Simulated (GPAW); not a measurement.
Records of electronic-structure calculations.

```cif
data_gecl
_symmetry_space_group_name_H-M 'P 1'
_symmetry_Int_Tables_number 1
_cell_length_a 4.2269
_cell_length_b 4.2269
_cell_length_c 21.0607
_cell_angle_alpha 90.000
_cell_angle_beta 90.000
_cell_angle_gamma 120.000
_cell_volume 325.87
loop_
_atom_site_label
_atom_site_type_symbol
_atom_site_fract_x
_atom_site_fract_y
_atom_site_fract_z
_atom_site_occupancy
Cl1 Cl 0.66667 0.33333 0.37985 1
Ge2 Ge 0.66667 0.33333 0.48387 1
Ge3 Ge 0.33333 0.66667 0.51613 1
Cl4 Cl 0.33333 0.66667 0.62015 1
_calc_subject 'Screening of a field by Cl-GeGe-Cl chair monolayer'
_calc_method 'GPAW, PAW setups; slab in vacuum (and 2 further levels or steps)'
_calc_program 'GPAW 26.7.0'
_calc_settings_of_one_run 'mode pw, cutoff 400 eV, PBE, k mesh (9, 9), fermi-dirac smearing, smearing width 0.05 eV, nbands 200, dipole on, probe 5.8 Å, vac 8 Å'
_calc_cost '10 runs, 9.8 min in all on 1 thread of Intel Xeon Platinum 8488C (Sapphire Rapids), shared host (the runs of this entry)'
_calc_notes 'A level lies at the Fermi level, so the layer came out without a gap at this level of theory, however far the next level lies. The layer’s cell and atoms come from the relaxation; spin-orbit coupling and temperature are left out.'
_calc_work_function_both_faces '6.23 eV'
_calc_dipole_along_the_normal '0.0016 e Å, near the numerical noise'
_calc_induced_dipole_per_field '0.487 e Å per V/Å'
_calc_out_of_plane_polarisability_per_area_alpha_eps_0_a '5.69 Å'
```

[Logs are printed without paths, hosts, clocks, repeated set-up lines and the standing remarks that a program may print on its own settings, such as how far it seeks lower states.]

[Hosts, paths, dates, database ids (printed as entryN), source tags and the programs' standing remarks are cut or masked in the printed files.]
